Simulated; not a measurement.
## KTaSe3 (model cell, started as cubic perovskite with Ta in the octahedra): a soft mode frozen in

Wanted: the energy along a soft mode of KTaSe3 (model cell, started as cubic perovskite with Ta in the octahedra) and the structure at the end.

Calculated with an electronic-structure code; DFT LDA, scalar-relativistic, plane waves, PAW.

The structure was built from a prototype and need not be the compound's stable phase.

**1. The starting structure**

Symmetry: Pm-3m, No. 221, cubic system. The conventional cell has a = 4.998 Å, b = 4.998 Å, c = 4.998 Å, α = 90.00°, β = 90.00°, γ = 90.00°. K has 12 Se at 3.53 Å nearest. Nearest to Ta lie 6 Se at 2.50 Å. Nearest to Se lie 2 Ta at 2.50 Å and 4 K at 3.53 Å. Farther neighbours and most contacts between anions are not listed.

**2. The dispersion**

The cell comes from relaxations at this level that are not shown. Stability and thermal properties need the whole zone. Linear response on a 2×2×2 q mesh gives force constants as far as a supercell of that size would.

input.yaml

```yaml
crystal:
  lattice:
    - [4.9979636076, 0.0, 0.0]
    - [0.0, 4.9979636076, 0.0]
    - [0.0, 0.0, 4.9979636076]
  atoms:
    - { symbol: K, position: [0.0, 0.0, 0.0] }
    - { symbol: Ta, position: [0.5, 0.5, 0.5] }
    - { symbol: Se, position: [0.5, 0.5, 0.0] }
    - { symbol: Se, position: [0.5, 0.0, 0.5] }
    - { symbol: Se, position: [0.0, 0.5, 0.5] }
kpoints:
  mp_grid: { grid: [6, 6, 6] }
hamiltonian:
  xc: lda
scf:
  occupations: { method: methfessel_paxton, width: 0.15 }
output:
  eigenvalues: true
phonons:
  method: dfpt
  qmesh: [2, 2, 2]
  temperatures: { t_max: 1000, t_step: 50 }
  qpath:
    path:
      - [[0.0, 0.0, 0.0], [0.0, 0.5, 0.0], [0.5, 0.5, 0.0], [0.0, 0.0, 0.0], [0.5, 0.5, 0.5], [0.0, 0.5, 0.0]]
      - [[0.5, 0.5, 0.5], [0.5, 0.5, 0.0]]
    npoints: 10
```

The run is started by

```bash
$ dft run input.yaml --threads 8 --pin off --max-ram 14336MiB --backend cpu --events-out ev --progress --plain --runs-dir out
```

Numbers of over 12 decimals in the logs are rounded to 6 here.

Output:

```text
Engine: dft, x86_64-unknown-linux-gnu
Pseudopotentials: kind: paw
Pseudopotential: K, paw, valence charge 9, recommended cutoff 420 eV (normal), K.paw
Pseudopotential: Ta, paw, valence charge 13, recommended cutoff 420 eV (normal), Ta.paw
Pseudopotential: Se, paw, valence charge 16, recommended cutoff 420 eV (normal), Se.paw
Functional definition: SPW92
  exchange = slater_x
  correlation = pw_c
Crystal: 5 atoms, lattice volume = 124.847 Å³
Basis set: ecut = 420 eV, 2469 PW (Γ), exchange–correlation on 72×72×72 points (8 copies of the dense FFT grid, shifted against one another)
Bands: 42, of which v1, the nominal top of the filled ones, is band 35 counted from 1 (34 counted from 0)
Symmetry: 48 space group operations
k-points: 20 of 216
Non-local potential: K, projectors of the file, l = 0: 3, l = 1: 2, l = 2: 2
Non-local potential: Ta, projectors of the file, l = 0: 3, l = 1: 2, l = 2: 2, l = 3: 1
Non-local potential: Se, projectors of the file, l = 0: 2, l = 1: 2, l = 2: 3, l = 3: 1
PAW form: soft (Blöchl's): semilocal exchange-correlation on the pseudo side does not see the compensation charge
PAW frozen core: K, regenerated for the run's functional, and the local potential with it (the file was generated under x = pbe(κ = 0.804, μ = 0.219515), c = pbe(β = 0.066725))
PAW frozen core: Ta, regenerated for the run's functional, and the local potential with it (the file was generated under x = pbe(κ = 0.804, μ = 0.219515), c = pbe(β = 0.066725))
PAW frozen core: Se, regenerated for the run's functional, and the local potential with it (the file was generated under x = pbe(κ = 0.804, μ = 0.219515), c = pbe(β = 0.066725))
PAW one-centre angular grid: K, 110 points (default); XC on 64 Gauss nodes
PAW one-centre angular grid: Ta, 590 points (default); XC on 64 Gauss nodes
PAW one-centre angular grid: Se, 590 points (default); XC on 64 Gauss nodes
Initial density: superposition of atomic densities (neutral atoms: chi_scale 0, normalization atom), corrected by the library's trained network
Initial wavefunctions: pseudopotential atomic-orbital guess
Functional: x = slater, c = lda
SCF iter   1: F=—  HF=-27332.562215 eV  |F-HF|=—  |Δ(HF+E_count)|=         —  Δρ=5.05e-3  dr2=2.08e-2  ethr=1.77e-3  ⟨swp⟩=6.8  Hψ=3140  notcnv=0
preconditioner: auto → Resta (q_TF=auto, 2.477 Å⁻¹)  ε∞=4.2  [insulator: Δε(μ)=0.262 eV  Ē_g=10.137 eV  σ=0.150 eV  W_gap=0.79  n_scr=26 (ndim 8)  ℏωp=18.2 eV  f_vac=0.050  D(μ)=0.60/eV (n_scr^D=0)  ε∞_Penn≈4.2]
SCF iter   2: F=—  HF=-27332.559731 eV  |F-HF|=—  |Δ(HF+E_count)|=   2.48e-3  S|Δr|=    0.00e0  Δρ=2.76e-3  dr2=4.77e-3  ethr=2.98e-5  ⟨swp⟩=2.7  Hψ=1551  notcnv=0
SCF iter   3: F=—  HF=-27332.559103 eV  |F-HF|=—  |Δ(HF+E_count)|=   6.28e-4  S|Δr|=    0.00e0  Δρ=1.07e-3  dr2=1.31e-3  ethr=6.81e-6  ⟨swp⟩=2.5  Hψ=1453  notcnv=0
SCF iter   4: F=—  HF=-27332.558945 eV  |F-HF|=—  |Δ(HF+E_count)|=   1.58e-4  S|Δr|=    0.00e0  Δρ=1.75e-4  dr2=7.94e-5  ethr=1.87e-6  ⟨swp⟩=2.0  Hψ=883  notcnv=0
SCF iter   5: F=—  HF=-27332.558944 eV  |F-HF|=—  |Δ(HF+E_count)|=   7.10e-7  S|Δr|=    0.00e0  Δρ=4.66e-5  dr2=4.52e-6  ethr=1.13e-7  ⟨swp⟩=2.0  Hψ=1005  notcnv=0
SCF iter   6: F=—  HF=-27332.558944 eV  |F-HF|=—  |Δ(HF+E_count)|=   3.84e-9  S|Δr|=    0.00e0  Δρ=1.64e-5  dr2=4.40e-7  ethr=6.45e-9  ⟨swp⟩=2.0  Hψ=1481  notcnv=0
SCF iter   7: F=—  HF=-27332.558944 eV  |F-HF|=—  |Δ(HF+E_count)|=   1.60e-7  S|Δr|=    0.00e0  Δρ=5.47e-6  dr2=4.53e-8  ethr=6.28e-10  ⟨swp⟩=2.0  Hψ=1480  notcnv=0
SCF iter   8: F=—  HF=-27332.558944 eV  |F-HF|=—  |Δ(HF+E_count)|=   2.53e-8  S|Δr|=    0.00e0  Δρ=1.50e-6  dr2=2.22e-9  ethr=6.47e-11  ⟨swp⟩=2.0  Hψ=1480  notcnv=0
SCF iter   9: F=—  HF=-27332.558944 eV  |F-HF|=—  |Δ(HF+E_count)|=  1.46e-11  S|Δr|=    0.00e0  Δρ=1.80e-7  dr2=4.18e-11  ethr=3.18e-12  ⟨swp⟩=2.0  Hψ=1056  notcnv=0
SCF iter  10: F=-27332.558944 eV  HF=-27332.558944 eV  |F-HF|=7.28e-12  |Δ(HF+E_count)|=  3.64e-12  S|Δr|=    0.00e0  Δρ=3.77e-8  dr2=2.28e-12  ethr=1.00e-12  ⟨swp⟩=8.7  Hψ=4204  notcnv=0
SCF 1 converged in 10 iterations: F = -27332.558944 eV  dr2 = 2.28e-12
  greatest PAW one-centre occupation: 1.000 electrons in one spin orbital (limit 2), on the Ta atom at site 1 (counted from 0), in its partial waves of l = 0
Initial density: read from a saved state, or passed on in memory by an earlier SCF of this step, an earlier step, the calling program or the single point that the run made first
iter 1 solved again at ethr=1.97e-7 eV; its pass at ethr=3.10e-3 eV (dr2=1.38e-4 eV) is discarded
SCF iter   1: F=—  HF=-27332.558944 eV  |F-HF|=—  |Δ(HF+E_count)|=         —  Δρ=5.26e-7  dr2=1.59e-10  ethr=1.97e-7  ⟨swp⟩=3.0  Hψ=5127  notcnv=0
eigensolver tolerance schedule: the retry pair's looser diagonalisation over-reported the residual by 865483.62 of it (diagonalisation noise at an unbounded share of the residual, at the tolerance the schedule requests for it); recorded, not acted on — ethr = c·dr2/N_el stays at c = 1.0e-1
preconditioner: auto → Resta (q_TF=auto, 2.477 Å⁻¹)  ε∞=4.2  [insulator: Δε(μ)=0.261 eV  Ē_g=10.169 eV  σ=0.150 eV  W_gap=0.79  n_scr=26 (ndim 8)  ℏωp=18.2 eV  f_vac=0.043  D(μ)=0.38/eV (n_scr^D=0)  ε∞_Penn≈4.2]
SCF iter   2: F=—  HF=-27332.558944 eV  |F-HF|=—  |Δ(HF+E_count)|=   6.24e-7  S|Δr|=    0.00e0  Δρ=2.61e-7  dr2=7.79e-11  ethr=1.00e-12  ⟨swp⟩=3.7  Hψ=2306  notcnv=0
SCF iter   3: F=—  HF=-27332.558944 eV  |F-HF|=—  |Δ(HF+E_count)|=  3.64e-11  S|Δr|=    0.00e0  Δρ=1.68e-7  dr2=1.80e-11  ethr=1.00e-12  ⟨swp⟩=1.0  Hψ=840  notcnv=0
SCF iter   4: F=-27332.558944 eV  HF=-27332.558944 eV  |F-HF|=0.00e0  |Δ(HF+E_count)|=  1.46e-11  S|Δr|=    0.00e0  Δρ=1.15e-7  dr2=7.69e-12  ethr=1.00e-12  ⟨swp⟩=4.3  Hψ=2164  notcnv=0
SCF 2 converged in 4 iterations: F = -27332.558944 eV  dr2 = 7.69e-12
phonons: the bands overlap, so this run is a metal and interpolates without the dipole-dipole term. If the crystal is really an insulator or semiconductor, its LO-TO splitting is missing
NSCF: frozen V_eff on 20 k-points
NSCF: frozen V_eff on 64 k-points
DFPT response loops at q = (0, 0, 0) (fractional): preconditioner auto → Kerker (q_TF=auto, 2.477 Å⁻¹) (partly filled bands, converged f_vac=0.043); β = 1.00, the filter's whole step (`scf.mixing.beta` (0.50) is not read by the response loops under this deck's `scf.mixing.preconditioner`; to damp them name `kerker` or `kerker_dos`, under which they read `scf.mixing.beta`, and type it under 1.00, their step now; both keys bind the ground state too); Broyden in place of MSR1
NSCF: frozen V_eff on 128 k-points
DFPT response loops at q = (0, 0, -0.5) (fractional): mixed as the last ones told, above
NSCF: frozen V_eff on 128 k-points
DFPT response loops at q = (0, -0.5, -0.5) (fractional): mixed as the last ones told, above
NSCF: frozen V_eff on 128 k-points
DFPT response loops at q = (-0.5, -0.5, -0.5) (fractional): mixed as the last ones told, above
SCF converged after 10 iterations
Stability not checked: this state was not tested for a lower state beside it, because cold or Methfessel-Paxton smearing, or corrected tetrahedra, fill the levels in a way that the test cannot read (fill_not_monotonic; see scf.lower_state_search)
Free energy (F): -27332.558944 eV
Harris-Foulkes:  -27332.558944 eV  (|F-HF|=7.28e-12)
Internal energy: -27332.566351 eV  (E = F + TS)
E sigma→0 (E₀):  -27332.560796 eV
Entropy (-TS):   0.007407 eV (1.481 meV/atom)
Fermi energy:    8.672693 eV
Step filling:    the computed levels leave a gap of 0.2614 eV = 1.7 smearing widths at the electron count; against every level under it full and every level over it empty, smearing changes F+E_penalty+E_count by +2.297 meV and its σ→0 estimate by +0.446 meV
--- Per-component energies (eV) ---
  E_band       = -1449.912990
  E_kinetic    = 981.061621
  E_local      = -9345.309341  (includes V_loc(G=0)·N_el)
  E_nonlocal   = -1734.219997
  E_hartree    = 4409.565603
  E_xc         = -662.431293
  E_vxc        = -665.447392  (∫ρ·V_xc dr)
  E_paw        = -14370.799592  (= ΣΔE_a)
  E_vpaw       = 494.872686  (= ΣTr[D̂ρ^β])
  E_aug_tail   = -0.001753  (compensation charges beyond the density's cutoff)
  E_ewald      = -6617.600089
  E_core_change = 7.168490  (= ΣΔE_core)
  E_smearing   = 0.007407  (= −TS)
  E_closure    = 0.000000  (closes the sum)
  Σ components = -27332.558944   (vs F -27332.558944, Δ=0.00e0)
--- Band table (eV; the first three rows and the last of 20) ---
  k-point 0: bands = [... 31 lower, 7.2668, 7.6512, 7.6512, 7.6512, 8.0658, 8.0658, 8.0658, 10.0396, ... 3 higher]
  k-point 1: bands = [... 31 lower, 7.0806, 7.0862, 7.6671, 7.7633, 7.7633, 8.8881, 8.8881, 10.0618, ... 3 higher]
  k-point 2: bands = [... 31 lower, 6.1165, 6.7761, 7.6995, 7.7402, 7.7402, 10.0069, 10.0069, 10.0909, ... 3 higher]
  k-point 19: bands = [... 31 lower, 3.9312, 8.7874, 8.7874, 8.7874, 10.7385, 10.7385, 10.7385, 11.8414, ... 3 higher]
--- Phonons (Γ-DFPT): 4 representative perturbations + reference (Σ response iterations 12) ---
  ASR residual: 2.409e-5 → 0.000e0 eV/Å²; symmetrization residual: 1.069e-5 eV/Å²
  ASR residual per site (eV/Å²): 1.53e-5 2.41e-5 8.40e-6 8.40e-6 8.40e-6
  Γ frequencies (cm⁻¹): 0.00 0.00 0.00 51.99 51.99 51.99 70.82 70.82 70.82 81.24 81.24 81.24 232.28 232.28 232.28
--- Phonons (arbitrary-q DFPT): 4 irreducible q on the 2×2×2 mesh ---
  q = [0.0000, 0.0000, 0.0000] (star 1, of the zone-centre solve; hermiticity 1.68e-6, symmetrization 8.17e-12): 0.00 0.00 0.00 51.99 51.99 51.99 70.82 70.82 70.82 81.24 81.24 81.24 232.28 232.28 232.28
  q = [0.0000, 0.0000, -0.5000] (star 3, 9 solved perturbations in 504 linear systems a pass and spin channel, the states on 64 of 216 k-point pairs; hermiticity 8.60e-7, symmetrization 1.17e-12): 14.41 14.41 66.58 66.58 66.67 66.67 82.07 83.65 93.70 95.19 95.19 152.82 230.56 230.56 270.09
  q = [0.0000, -0.5000, -0.5000] (star 3, 9 solved perturbations in 504 linear systems a pass and spin channel, the states on 64 of 216 k-point pairs; hermiticity 1.10e-6, symmetrization 9.88e-13): -49.12 -20.12 66.15 66.15 71.07 91.97 91.97 94.31 94.31 129.34 154.73 154.73 158.36 229.17 287.69
  q = [-0.5000, -0.5000, -0.5000] (star 1, 4 solved perturbations in 184 linear systems a pass and spin channel, the states on 64 of 216 k-point pairs; hermiticity 8.33e-8, symmetrization 3.05e-12): -50.89 -50.89 -50.89 70.91 70.91 70.91 96.06 96.06 130.28 130.28 130.28 155.98 155.98 155.98 303.59
  sum rule: each row above includes the acoustic sum rule's correction from the zone centre's row sums; it moved no ω² by more than (0.33 cm⁻¹)²
  mesh force constants: q→R imaginary residual 2.11e-18; ASR residual 2.409e-5 → 0.000e0 eV/Å²; symmetrization residual 1.599e-14 eV/Å²
  interpolated dispersion: 62 rows × 15 modes
  density of states and harmonic sums: on the 14×14×14 q-mesh, interpolated from the force constants of a 2×2×2 supercell (no non-analytic term)
  largest difference from the sums on the solved wave vectors: F 2.52e-1 eV, S 3.43e-4 and C_V 9.11e-5 eV/K
  zero-point energy: 0.101950 eV/cell   skipped modes (ω ≤ 0): 74, of them read as no rigid motion or as one in doubt: 71 (4.450e-1 modes/cell left out, lowest -50.89 cm⁻¹)   left out of the sums: 2.97e-2 of the cell's modes: C_V's classical limit lies that fraction below 3 k_B per atom; for a crystal, a wire or a layer, F and S can be off by more, and a phonons.interpolated_qmesh denser along its periods is the remedy for the sampling
```

Run time: 4.4 min. Hardware: 8 threads of Intel Xeon Platinum 8375C at 2.90GHz (Ice Lake), shared host; peak memory 1.4 GiB.

The column dr2 measures how far the density is from self-consistency, as an energy; F and HF (Harris–Foulkes) agree once it is small.

This step gave:

| Property | Result |
| --- | --- |
| volume per atom | 24.97 Å³ |
| gap on the k-mesh | 0 eV |
| sum-rule residual before enforcement | 2.41e-5 eV/Å² |
| lowest frequency on the path | -50.89 cm⁻¹ |
| point group | m-3m |
| highest frequency on the path or at a solved wavevector | 303.6 cm⁻¹ |
| highest optical mode at the zone centre (no LO-TO term) | 232.3 cm⁻¹ |
| lowest optical zone-centre mode | 51.99 cm⁻¹ |
| lowest mode on the q mesh (acoustic modes at Γ apart) | -50.89 cm⁻¹ |

Frequencies (cm⁻¹) solved at each irreducible wavevector; negative means imaginary. Frequencies by wavevector, by row:

| q in reciprocal lattice units | star | mode 1 | mode 2 | mode 3 | mode 4 | mode 13 | mode 14 | mode 15 |
| --- | --- | --- | --- | --- | --- | --- | --- | --- |
| 0 0 0 | 1 | 0 | 0 | 0 | 52 | 232.3 | 232.3 | 232.3 |
| 0 0 -0.5 | 3 | 14.4 | 14.4 | 66.6 | 66.6 | 230.6 | 230.6 | 270.1 |
| 0 -0.5 -0.5 | 3 | -49.1 | -20.1 | 66.2 | 66.2 | 158.4 | 229.2 | 287.7 |
| -0.5 -0.5 -0.5 | 1 | -50.9 | -50.9 | -50.9 | 70.9 | 156 | 156 | 303.6 |

Interpolated from a 2×2×2 q mesh. Phonon branches along the path, in cm⁻¹:

| point | branch 1 | branch 2 | branch 3 | branch 4 | branch 12 | branch 13 | branch 14 | branch 15 |
| --- | --- | --- | --- | --- | --- | --- | --- | --- |
| Γ | 0 | 0 | 0 | 52 | 81 | 232 | 232 | 232 |
| halfway | 18 | 18 | 56 | 56 | 115 | 232 | 232 | 250 |
| X | 14 | 14 | 67 | 67 | 153 | 231 | 231 | 270 |
| halfway | -6 | 28 | 60 | 68 | 154 | 198 | 230 | 281 |
| M | -49 | -20 | 66 | 66 | 155 | 158 | 229 | 288 |
| halfway | 16 | 32 | 62 | 62 | 119 | 213 | 231 | 268 |
| Γ | 0 | 0 | 0 | 52 | 81 | 232 | 232 | 232 |
| halfway | 32 | 32 | 46 | 70 | 120 | 204 | 204 | 284 |
| R | -51 | -51 | -51 | 71 | 156 | 156 | 156 | 304 |
| halfway | 25 | 32 | 38 | 66 | 155 | 179 | 195 | 294 |
| X | 14 | 14 | 67 | 67 | 153 | 231 | 231 | 270 |
| jump to R | -51 | -51 | -51 | 71 | 156 | 156 | 156 | 304 |
| halfway | -50 | 29 | 29 | 70 | 155 | 155 | 177 | 300 |
| M | -49 | -20 | 66 | 66 | 155 | 158 | 229 | 288 |

Symmetry leaves 4 wavevectors to solve. The lowest mode among them, the acoustic zeros apart, lies at q = (-0.5, -0.5, -0.5) and is imaginary, 50.9i cm⁻¹, so the energy falls along it.

**3. The mode frozen in, largest atomic shift 0 Å**

The mode followed lies at q = (-0.5, -0.5, -0.5) with frequency 50.9i cm⁻¹ and is 3-fold degenerate, the softest among the wavevectors solved. At small amplitude the distorted cell has space group no. 74 by a symmetry search on the positions. The undistorted cell that holds it gives the zero of energy on the same k mesh.

System of this step: KTaSe3 (model cell, started as cubic perovskite with Ta in the octahedra). The structure is cubic, space group Pm-3m (No. 221). Conventional cell: a = 4.998 Å, b = 4.998 Å, c = 4.998 Å, α = 90.00°, β = 90.00°, γ = 90.00°. K has 12 Se at 3.53 Å nearest. Nearest to Ta lie 6 Se at 2.50 Å. Nearest to Se lie 2 Ta at 2.50 Å and 4 K at 3.53 Å. Farther neighbours and most contacts between anions are not listed.

input.yaml

```yaml
crystal:
  lattice:
    - [4.9979636076, 4.9979636076, 0.0]
    - [4.9979636076, 0.0, 4.9979636076]
    - [4.9979636076, 0.0, -4.9979636076]
  atoms:
    - { symbol: K, position: [0.0, 0.0, 1.0] }
    - { symbol: K, position: [0.0, 0.5, 0.5] }
    - { symbol: Ta, position: [0.5, 0.25, 0.75] }
    - { symbol: Ta, position: [0.5, 0.75, 0.25] }
    - { symbol: Se, position: [0.5, 0.5, 0.5] }
    - { symbol: Se, position: [0.5, 0.0, 0.0] }
    - { symbol: Se, position: [0.0, 0.5, 0.0] }
    - { symbol: Se, position: [0.0, 0.0, 0.5] }
    - { symbol: Se, position: [0.5, 0.5, 0.0] }
    - { symbol: Se, position: [0.5, 0.0, 0.5] }
kpoints:
  mp_grid: { grid: [6, 6, 6] }
hamiltonian:
  xc: lda
scf:
  occupations: { method: methfessel_paxton, width: 0.15 }
output:
  forces: true
  stress: true
  eigenvalues: true
```

Output:

```text
[...]
Crystal: 10 atoms, lattice volume = 249.695 Å³
Basis set: ecut = 420 eV, 4909 PW (Γ)
Bands: 84, of which v1, the nominal top of the filled ones, is band 70 counted from 1 (69 counted from 0)
Symmetry: 96 space group operations
[...]
k-points: 16 of 216
[...]
k-point 0: bands = [... 66 lower, 7.7299, 8.0586, 8.0586, 8.0586, 8.7602, 8.7602, 8.7602, 10.1246, ... 10 higher]
  k-point 1: bands = [... 66 lower, 7.6998, 8.4106, 8.4288, 8.4288, 8.5013, 8.5013, 8.6253, 10.5691, ... 10 higher]
  k-point 2: bands = [... 66 lower, 7.5515, 7.9712, 7.9712, 8.2914, 8.8831, 9.1203, 9.1203, 10.0442, ... 10 higher]
  k-point 15: bands = [... 66 lower, 6.7715, 7.0870, 7.2495, 8.2923, 8.9212, 10.0272, 10.4449, 10.4788, ... 10 higher]
[key lines of the parts left out:]
SCF converged after 7 iterations
Free energy (F): -54665.074834 eV
Fermi energy:    8.486523 eV
P = ⅓ Tr σ = -0.0748 GPa (-0.748 kbar)
```

Elapsed: 5.2 s, on 8 threads; peak memory 1.3 GiB; 31 s of CPU time.

This step gave:

```yaml
pressure: -0.07477 GPa
gap_on_the_k_mesh: 0.05209 eV
energy_from_the_undistorted_cell: 0 meV/atom
```

The run ends at a pressure of -0.07 GPa.

**4. The mode frozen in, largest atomic shift 0.45 Å**

The atoms are moved along the unstable eigenvector, the largest shift by 0.45 Å, with the cell fixed.

input.yaml

```yaml
crystal:
  lattice:
    - [4.9979636076, 4.9979636076, 0.0]
    - [4.9979636076, 0.0, 4.9979636076]
    - [4.9979636076, 0.0, -4.9979636076]
  atoms:
    - { symbol: K, position: [0.0, 0.0, 1.0] }
    - { symbol: K, position: [0.0, 0.5, 0.5] }
    - { symbol: Ta, position: [0.5, 0.25, 0.75] }
    - { symbol: Ta, position: [0.5, 0.75, 0.25] }
    - { symbol: Se, position: [0.4363344601, 0.5636655399, 0.5636655399] }
    - { symbol: Se, position: [0.5636655399, -0.0636655399, -0.0636655399] }
    - { symbol: Se, position: [0.0, 0.46816723, 0.03183277] }
    - { symbol: Se, position: [0.0, 0.03183277, 0.46816723] }
    - { symbol: Se, position: [0.5, 0.46816723, 0.03183277] }
    - { symbol: Se, position: [0.5, 0.03183277, 0.46816723] }
kpoints:
  mp_grid: { grid: [6, 6, 6] }
hamiltonian:
  xc: lda
scf:
  occupations: { method: methfessel_paxton, width: 0.15 }
output:
  forces: true
  stress: true
  eigenvalues: true
```

Output:

```text
[...]
Crystal: 10 atoms, lattice volume = 249.695 Å³
Basis set: ecut = 420 eV, 4909 PW (Γ)
Bands: 84, of which v1, the nominal top of the filled ones, is band 70 counted from 1 (69 counted from 0)
Symmetry: 8 space group operations
[...]
k-points: 46 of 216
[...]
k-point 0: bands = [... 66 lower, 7.7391, 7.9331, 8.0446, 8.0452, 8.1070, 8.1584, 8.7133, 9.6608, ... 10 higher]
  k-point 1: bands = [... 66 lower, 7.6497, 7.9351, 8.1883, 8.2236, 8.2973, 8.3842, 8.6335, 9.9761, ... 10 higher]
  k-point 2: bands = [... 66 lower, 7.5308, 7.8889, 7.9779, 8.0827, 8.7948, 8.9059, 9.0590, 9.9232, ... 10 higher]
  k-point 45: bands = [... 66 lower, 6.8161, 7.1234, 7.2136, 7.9896, 8.8536, 9.7603, 9.7711, 9.8514, ... 10 higher]
[key lines of the parts left out:]
SCF converged after 7 iterations
Free energy (F): -54665.218962 eV
Fermi energy:    8.275175 eV
P = ⅓ Tr σ = -1.3163 GPa (-13.163 kbar)
```

Run time: 13 s. Hardware: 8 threads; peak memory 1.5 GiB.

Numbers from this step:

```yaml
pressure: -1.316 GPa
gap_on_the_k_mesh: 0 eV
energy_from_the_undistorted_cell: -14.89 meV/atom
```

The energy, extrapolated to zero smearing, is -14.89 meV/atom against the undistorted cell.

The run ends at a pressure of -1.32 GPa, with forces up to 0.12 eV/Å.

[end of part 1 of 2]

[Logs are printed without paths, hosts, clocks, repeated set-up lines and the standing remarks that a program may print on its own settings, such as how far it seeks lower states.]

[Hosts, paths, dates, database ids (printed as entryN), source tags and the programs' standing remarks are cut or masked in the printed files.]
